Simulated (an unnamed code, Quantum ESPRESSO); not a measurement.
# Band edges of 1T-SbSeBr, 1 layer under strain, part 2 of 2

Wanted: deformation of the bands of 1T-SbSeBr, 1 layer, driven from Python.

Quantum ESPRESSO 7.5; plane-wave DFT, PBE, GBRV ultrasoft pseudopotentials; geometry by the unnamed code with PAW datasets.

So far: The starting structure; Geometry from the unnamed code.

### 3. Running the series

Under ESM bc1 levels count from the vacuum, or from the mean of the two vacuum levels where the sheet has a dipole, so band edges at unlike strains can be compared.

Level of this step: plane-wave DFT, PBE, GBRV ultrasoft pseudopotentials (Quantum ESPRESSO 7.5).

run.py

```python
import json
import numpy as np
from ase import Atoms
from ase.calculators.espresso import Espresso, EspressoProfile

profile = EspressoProfile(command='mpirun -n 4 pw.x -nk 4', pseudo_dir='../pseudo')
pseudopotentials = {'Br': 'br_pbe_v1.4.uspp.F.UPF', 'Sb': 'sb_pbe_v1.4.uspp.F.UPF', 'Se': 'se_pbe_v1.uspp.F.UPF'}
system = {'ecutwfc': 40, 'ecutrho': 200, 'occupations': 'smearing', 'smearing': 'fd', 'degauss': 0.002}


def calculator(name, kpts, **extra):
    data = dict(control=dict(tprnfor=True, verbosity='high', disk_io='none'),
                system=system | extra,
                electrons=dict(conv_thr=1e-09, mixing_beta=0.4, mixing_mode='plain',
                               electron_maxstep=100))
    return Espresso(profile=profile, directory=name, pseudopotentials=pseudopotentials, kpts=kpts, input_data=data)


def centre(atoms):
    z = atoms.positions[:, 2]
    atoms.positions[:, 2] -= (z.max() + z.min()) / 2  # ESM wants the slab about z = 0
    return atoms

sheet = Atoms(
    ['Br', 'Sb', 'Se'],
    scaled_positions=[
        [0.6666666667, 0.3333333333, 0.4023501378],
        [0.0000000000, 0.0000000000, 0.5077214106],
        [0.3333333333, 0.6666666667, 0.5932740356]],
    cell=[
        [4.077923287667, 0.000000000000, 0.000000000000],
        [-2.038961643834, 3.531585161804, 0.000000000000],
        [0.000000000000, 0.000000000000, 17.906900632900]],
    pbc=True)

rows = []
for strain in [-0.03, -0.015, 0.0, 0.015, 0.03]:
    atoms = sheet.copy()
    atoms.set_cell(sheet.cell.array * [[1 + strain], [1 + strain], [1]], scale_atoms=True)
    atoms = centre(atoms)
    atoms.calc = calculator(f's{strain:+.3f}', (12, 12, 1), assume_isolated='esm', esm_bc='bc1', nbnd=18)
    energy = atoms.get_potential_energy()
    levels = np.array([atoms.calc.get_eigenvalues(kpt=i) for i in range(len(atoms.calc.get_ibz_k_points()))])
    top, bottom = levels[:, 13].max(), levels[:, 14].min()
    direct = (levels[:, 14] - levels[:, 13]).min()
    rows.append([strain, energy, top, bottom, direct])
    print(f'strain {strain:+.3f}: E = {energy:.5f} eV, valence top {top:.3f}, conduction bottom {bottom:.3f}, '
          f'gap {bottom - top:.3f}, least direct gap {direct:.3f} eV')

x, energy, top, bottom, direct = np.array(rows).T
area = np.linalg.norm(np.cross(*sheet.cell[:2]))
stiffness = np.polyfit(x, energy, 2)[0] / area * 16.0218  # C11 + C12, heights clamped
print(f'valence and conduction edges move by {np.polyfit(x, top, 1)[0]:.2f} and {np.polyfit(x, bottom, 1)[0]:.2f} eV per unit biaxial strain')
print(f'C11 + C12 with clamped heights: {stiffness:.1f} N/m')
json.dump(dict(rows=rows, stiffness=stiffness), open('result.json', 'w'))
```

The run is started by

```console
$ OMP_NUM_THREADS=1 python run.py
```

Output:

```text
strain -0.030: E = -3748.23687 eV, valence top -5.764, conduction bottom -4.505, gap 1.259, least direct gap 1.753 eV
strain -0.015: E = -3748.28363 eV, valence top -5.901, conduction bottom -4.662, gap 1.239, least direct gap 1.707 eV
strain +0.000: E = -3748.29921 eV, valence top -6.026, conduction bottom -4.808, gap 1.218, least direct gap 1.657 eV
strain +0.015: E = -3748.28686 eV, valence top -6.139, conduction bottom -4.944, gap 1.195, least direct gap 1.602 eV
strain +0.030: E = -3748.24954 eV, valence top -6.242, conduction bottom -5.071, gap 1.171, least direct gap 1.542 eV
valence and conduction edges move by -7.97 and -9.43 eV per unit biaxial strain
C11 + C12 with clamped heights: 69.3 N/m
```

The input that ASE wrote for the first run, and its log:

```
&CONTROL
   verbosity        = 'high'
   tprnfor          = .true.
   disk_io          = 'none'
   pseudo_dir       = '../pseudo'
/
&SYSTEM
   nbnd             = 18
   ecutwfc          = 40
   ecutrho          = 200
   occupations      = 'smearing'
   degauss          = 0.002
   smearing         = 'fd'
   assume_isolated  = 'esm'
   esm_bc           = 'bc1'
   ntyp             = 3
   nat              = 3
   ibrav            = 0
/
&ELECTRONS
   electron_maxstep = 100
   conv_thr         = 1e-09
   mixing_mode      = 'plain'
   mixing_beta      = 0.4
/
&IONS
/
&CELL
/
&FCP
/
&RISM
/
ATOMIC_SPECIES
Br 79.904 br_pbe_v1.4.uspp.F.UPF
Sb 121.76 sb_pbe_v1.4.uspp.F.UPF
Se 78.971 se_pbe_v1.uspp.F.UPF

K_POINTS automatic
12 12 1  0 0 0

CELL_PARAMETERS angstrom
3.95558558903699 0.00000000000000 0.00000000000000
-1.97779279451898 3.42563760694988 0.00000000000000
0.00000000000000 0.00000000000000 17.90690063290000

ATOMIC_POSITIONS angstrom
Br 1.9777927947 1.1418792022 -1.7094276332  
Sb 0.0000000000 0.0000000000 0.1774452784  
Se -0.0000000002 2.2837584047 1.7094276332
```

```text
Program PWSCF v.7.5 starts
[citation notice left out]

     Parallel version (MPI & OpenMP), running on       4 processor cores
     Number of MPI processes:                 4
     Threads/MPI process:                     1

     MPI processes distributed on     1 nodes
[... 1 line left out ...]

Warning: card &CELL ignored
Warning: card &FCP ignored
Warning: card &RISM ignored

     Current dimensions of program PWSCF are:
     Max number of different atomic species (ntypx) = 10
     Max number of k-points (npk) =  40000
     Max angular momentum in pseudopotentials (lmaxx) =  4
     Message from routine setup:
     using ibrav=0 with symmetry is DISCOURAGED, use correct ibrav instead

     K-points division:     npool     =       4
     Subspace diagonalization in iterative solution of the eigenvalue problem:
     a serial algorithm will be used

     G-vector sticks info
     --------------------
     sticks:   dense  smooth     PW     G-vecs:    dense   smooth      PW
     Sum         769     613    187                78249    55733    9045

     Using Slab Decomposition

     bravais-lattice index     =            0
     lattice parameter (alat)  =       7.4750  a.u.
     unit-cell volume          =    1637.4545 (a.u.)^3
     number of atoms/cell      =            3
     number of atomic types    =            3
     number of electrons       =        28.00
     number of Kohn-Sham states=           18
     kinetic-energy cutoff     =      40.0000  Ry
     charge density cutoff     =     200.0000  Ry
     scf convergence threshold =      1.0E-09
     mixing beta               =       0.4000
     number of iterations used =            8  plain     mixing
     Exchange-correlation= SLA  PW   PBE  PBE
                           (   1   4   3   4   0   0   0)

     Effective Screening Medium Method
     =================================
     Boundary Conditions: Vacuum-Slab-Vacuum
     total charge in unit cell        =   0.0000
     grid points for fit at edges     =        4

[... 10 lines left out ...]
     PseudoPot. # 1 for Br read from file:
     ../pseudo/br_pbe_v1.4.uspp.F.UPF
     Pseudo is Ultrasoft + core correction, Zval =  7.0
     Generated by new atomic code, or converted to UPF format
     Using radial grid of  879 points,  6 beta functions with:
                l(1) =   0
                l(2) =   0
                l(3) =   1
                l(4) =   1
                l(5) =   2
                l(6) =   2
     Q(r) pseudized with  8 coefficients,  rinner =    1.100   1.100   1.100
                                                       1.100   1.100

     PseudoPot. # 2 for Sb read from file:
     ../pseudo/sb_pbe_v1.4.uspp.F.UPF
     Pseudo is Ultrasoft + core correction, Zval = 15.0
     Generated by new atomic code, or converted to UPF format
     Using radial grid of  891 points,  6 beta functions with:
                l(1) =   0
[... 442 lines left out ...]

          k = 0.0000 0.0000 0.0000 (  6999 PWs)   bands (ev):

   -34.8931 -34.8931 -34.8851 -34.8791 -34.8791 -20.6354 -19.1919 -13.6203
    -8.1998  -7.5471  -7.5471  -7.0604  -7.0604  -6.2578  -4.5050  -3.3550
    -3.3550  -0.7468

     occupation numbers
     1.0000   1.0000   1.0000   1.0000   1.0000   1.0000   1.0000   1.0000
     1.0000   1.0000   1.0000   1.0000   1.0000   1.0000   0.0000   0.0000
     0.0000   0.0000

[... 144 lines left out ...]

     the Fermi energy is    -5.1177 ev

!    total energy              =    -275.49035277 Ry
     estimated scf accuracy    <          5.0E-10 Ry
     smearing contrib. (-TS)   =      -0.00000000 Ry
     internal energy E=F+TS    =    -275.49035277 Ry

     The total energy is F=E-TS. E is the sum of the following terms:
     one-electron contribution =     479.37213870 Ry
     hartree contribution      =    -238.53137058 Ry
     xc contribution           =     -99.86101179 Ry
     ewald contribution        =    -416.47010909 Ry

     convergence has been achieved in  17 iterations

     negative rho (up, down):  2.704E-04 0.000E+00

     Forces acting on atoms (cartesian axes, Ry/au):

     atom    1 type  1   force =     0.00000000    0.00000000   -0.01248334
     atom    2 type  2   force =     0.00000000   -0.00000000   -0.00666433
     atom    3 type  3   force =     0.00000000    0.00000000    0.01917505
     The non-local contrib.  to forces
     atom    1 type  1   force =     0.00000000   -0.00000000   -0.01630022
     atom    2 type  2   force =    -0.00000000   -0.00000000    0.35891959
     atom    3 type  3   force =     0.00000000   -0.00000000   -0.29459978
     The ionic contribution  to forces
     atom    1 type  1   force =    -0.00000000    0.00000000  -35.86047872
     atom    2 type  2   force =    -0.00000000   -0.00000000    5.08876127
     atom    3 type  3   force =     0.00000000   -0.00000000   30.77171744
     The local contribution  to forces
     atom    1 type  1   force =    -0.00000000    0.00000000   35.88315847
     atom    2 type  2   force =    -0.00000000   -0.00000000   -5.45385222
     atom    3 type  3   force =     0.00000000   -0.00000000  -30.49079783
     The core correction contribution to forces
     atom    1 type  1   force =     0.00000000   -0.00000000   -0.01880912
     atom    2 type  2   force =    -0.00000000    0.00000000   -0.00058593
     atom    3 type  3   force =    -0.00000000    0.00000000    0.03286111
     The Hubbard contrib.    to forces
     atom    1 type  1   force =     0.00000000    0.00000000    0.00000000
     atom    2 type  2   force =     0.00000000    0.00000000    0.00000000
     atom    3 type  3   force =     0.00000000    0.00000000    0.00000000
     The SCF correction term to forces
     atom    1 type  1   force =    -0.00000000    0.00000000   -0.00005376
     atom    2 type  2   force =     0.00000000   -0.00000000    0.00009296
     atom    3 type  3   force =    -0.00000000    0.00000000   -0.00000589

     Total force =     0.023831     Total SCF correction =     0.000108
     Message from routine punch:
     Nothing written, as per user request (disk_io='none')

[... 1 line left out ...]

[... 1 line left out ...]

[... 1 line left out ...]

[... 3 lines left out ...]

[... 1 line left out ...]

[... 2 lines left out ...]

[... 1 line left out ...]

[... 1 line left out ...]

=------------------------------------------------------------------------------=
   JOB DONE.
=------------------------------------------------------------------------------=
```

Numbers from this step:

* biaxial stiffness: 69.25 N/m

The band edge from the vacuum level by biaxial strain:

```csv
biaxial strain (%),valence top (eV),conduction bottom (eV)
-3.00,-5.76,-4.50
-1.50,-5.90,-4.66
0.00,-6.03,-4.81
1.50,-6.14,-4.94
3.00,-6.24,-5.07
```

Table of gap by biaxial strain:

```csv
biaxial strain (%),on the mesh (eV),least direct (eV)
-3.00,1.26,1.75
-1.50,1.24,1.71
0.00,1.22,1.66
1.50,1.20,1.60
3.00,1.17,1.54
```

Table of energy over the lowest by biaxial strain:

| biaxial strain (%) | energy over the lowest (meV) |
| --- | --- |
| -3.00 | 62.3 |
| -1.50 | 15.6 |
| 0.00 | 0 |
| 1.50 | 12.4 |
| 3.00 | 49.7 |

### 4. The script: PBE, SSSP efficiency

Level of this step: plane-wave DFT, PBE, SSSP efficiency pseudopotentials (Quantum ESPRESSO 7.5).

run.py, as its differences from the input of step 3:

```diff
@@ -6,4 +6,4 @@
 profile = EspressoProfile(command='mpirun -n 4 pw.x -nk 4', pseudo_dir='../pseudo')
-pseudopotentials = {'Br': 'br_pbe_v1.4.uspp.F.UPF', 'Sb': 'sb_pbe_v1.4.uspp.F.UPF', 'Se': 'se_pbe_v1.uspp.F.UPF'}
-system = {'ecutwfc': 40, 'ecutrho': 200, 'occupations': 'smearing', 'smearing': 'fd', 'degauss': 0.002}
+pseudopotentials = {'Br': 'br_pbe_v1.4.uspp.F.UPF', 'Sb': 'sb_pbe_v1.4.uspp.F.UPF', 'Se': 'Se_pbe_v1.uspp.F.UPF'}
+system = {'ecutwfc': 45, 'ecutrho': 360, 'occupations': 'smearing', 'smearing': 'fd', 'degauss': 0.002}
```

The run is started by

```console
$ OMP_NUM_THREADS=1 python run.py
```

Output:

```text
strain -0.030: E = -3748.24294 eV, valence top -5.764, conduction bottom -4.505, gap 1.259, least direct gap 1.753 eV
strain -0.015: E = -3748.28971 eV, valence top -5.901, conduction bottom -4.662, gap 1.239, least direct gap 1.708 eV
strain +0.000: E = -3748.30530 eV, valence top -6.026, conduction bottom -4.808, gap 1.218, least direct gap 1.657 eV
strain +0.015: E = -3748.29296 eV, valence top -6.140, conduction bottom -4.944, gap 1.195, least direct gap 1.602 eV
strain +0.030: E = -3748.25564 eV, valence top -6.242, conduction bottom -5.071, gap 1.171, least direct gap 1.542 eV
valence and conduction edges move by -7.97 and -9.43 eV per unit biaxial strain
C11 + C12 with clamped heights: 69.3 N/m
```

Numbers from this step:

* biaxial stiffness: 69.26 N/m

Band edge from the vacuum level against biaxial strain:

```
biaxial strain (%)  valence top (eV)  conduction bottom (eV)
             -3.00             -5.76                   -4.51
             -1.50             -5.90                   -4.66
              0.00             -6.03                   -4.81
              1.50             -6.14                   -4.94
              3.00             -6.24                   -5.07
```

Gap against biaxial strain:

```csv
biaxial strain (%),on the mesh (eV),least direct (eV)
-3.00,1.26,1.75
-1.50,1.24,1.71
0.00,1.22,1.66
1.50,1.20,1.60
3.00,1.17,1.54
```

The energy over the lowest by biaxial strain:

```
biaxial strain (%)  energy over the lowest (meV)
             -3.00                          62.4
             -1.50                          15.6
              0.00                             0
              1.50                          12.3
              3.00                          49.7
```

### 5. The arithmetic

Under equal strain ε in the plane, E = A (C11 + C12) ε². From the points at ±1.5 %: d²E/dε² = (15.58 + 12.35 − 2 × 0.00) meV / 0.015² = 124 eV, and 124/(2 × 14.402 Å²) × 16.02 = 69 N/m.

### 6. Outcome

* C11 + C12, heights clamped, PBE, GBRV ultrasoft: 69 N/m
* gap on the mesh at zero strain, PBE, GBRV ultrasoft: 1.22 eV
* valence top below the mean of the two vacuum levels at zero strain, PBE, GBRV ultrasoft: 6.03 eV
* shift of the valence top per unit biaxial strain, PBE, GBRV ultrasoft: -8.0 eV
* shift of the conduction bottom per unit biaxial strain, PBE, GBRV ultrasoft: -9.4 eV
* C11 + C12, heights clamped, PBE, SSSP efficiency: 69 N/m
* gap on the mesh at zero strain, PBE, SSSP efficiency: 1.22 eV
* valence top below the mean of the two vacuum levels at zero strain, PBE, SSSP efficiency: 6.03 eV
* shift of the valence top per unit biaxial strain, PBE, SSSP efficiency: -8.0 eV
* shift of the conduction bottom per unit biaxial strain, PBE, SSSP efficiency: -9.4 eV

What this shows: The sheet's biaxial stiffness comes to 69 N/m and its gap at zero strain to 1.22 eV (PBE, GBRV ultrasoft). From −3 % to +3 % the gap on the mesh goes from 1.26 to 1.17 eV; it is indirect at every strain. Heights are clamped under strain, which makes a sheet with several atomic planes too stiff. Semilocal gaps are too small. The sheet carries a dipole, so the two faces have unlike vacuum levels and the zero lies between them. Spin-orbit coupling is left out; depending on the atoms that carry the levels of interest, it can split and shift them by tens to hundreds of meV.

[Logs are printed without paths, hosts, clocks, repeated set-up lines and the standing remarks that a program may print on its own settings, such as how far it seeks lower states.]

[Hosts, paths, dates, database ids (printed as entryN), source tags and the programs' standing remarks are cut or masked in the printed files.]

[Maps of the electrostatic potential energy from the unnamed code leave out the sawtooth potential of an applied field or a dipole correction, so their vacuum need not be flat; planar profiles and work functions include it.]
